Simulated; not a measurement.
## ZrNb7N8 (random rock-salt alloy of NbN and ZrN): energy less the lowest against volume, fitted and tested on a withheld row

System: ZrNb7N8 (random rock-salt alloy of NbN and ZrN), 28 Nb, 32 N and 4 Zr in the cell. Rock-salt NbN, 2 x 2 x 2 conventional cells, 4 of 32 Nb sites given to Zr at random (x = 0.125), lattice by Vegard's rule (a = 4.413 A); displaced by a Gaussian of 0.02 A. From the study “Scanning the volume in random rock-salt alloy of NbN and ZrN”.

Method: Kohn-Sham DFT, PBE, PAW set soft_1, plane waves. With the ions carried along unrelaxed the modulus tends to lie above the relaxed one.

The atoms were relaxed once at the start and then carried along with the cell. A modulus read from these rows is that of clamped ions, which lies above the relaxed one where the sites aren't fixed by symmetry.

Computed values, one withheld:

```csv
volume (Å³/atom),energy less the lowest (meV/atom)
9.7785,149.3
10.101,75.0
10.423,27.9
10.746,4.0
11.068,0.0
11.39,?
11.713,40.3
```

**Question.** Fit the rows given and predict the energy less the lowest at volume = 11.39 Å³/atom.

**Law.** Energy against volume follows the Birch–Murnaghan form, which is a polynomial in the Eulerian strain: third order, a cubic in t = (V/10.746)^(−2/3) − 1. In symbols, E = c0 + c1 t + c2 t² + c3 t³, with energy less the lowest in meV/atom.

**Fit.** Least squares on 6 rows gives c0 = 4.0122, c1 = 670.932, c2 = 23884.6 and c3 = 3956.25.

```csv
volume (Å³/atom),t,computed,fit,computed − fit
9.7785,0.064919,149.3,149.31,-0.01
10.101,0.042129,75.0,74.97,0.03
10.423,0.020554,27.9,27.93,-0.03
10.746,0,4.0,4.01,-0.01
11.068,-0.019491,0.0,-0.02,0.02
11.713,-0.055825,40.3,40.30,0.00
```

The slope vanishes at t = -0.01409, so the minimum lies at V = 10.746 × (1 + t)^(−3/2) = 10.98 Å³/atom. There B = V d²E/dV² = (4/9)(1 + t)² (d²E/dt²) / V = 299 GPa.

Shape and fractional positions are held, so this modulus can lie above that of a cell free to relax.

**Prediction.** At volume = 11.39 Å³/atom, t = -0.038058, so the law predicts 12.85 meV/atom. The computed value is 12.9 meV/atom, within one unit of its last digit of the prediction. The row lies between fitted rows, so this is an interpolation. The miss is of the size of the rounding of the printed values.

Measured cost of this study's runs, whether or not they are used above (single point, PBE, ZrNb7N8, 64 atoms, k-mesh 2×2×2, cutoff 450 eV): 7 runs, 23 to 44 s each, on 4 threads of Intel Xeon 6975P-C (Granite Rapids), shared host.

[Logs are printed without paths, hosts, clocks, repeated set-up lines and the standing remarks that a program may print on its own settings, such as how far it seeks lower states.]

[Hosts, paths, dates, database ids (printed as entryN), source tags and the programs' standing remarks are cut or masked in the printed files.]

[Scripts of this kind were picked in part by their result: those with far moves, changed bonds, near-zero gaps or large misses at database cells are mostly left out.]
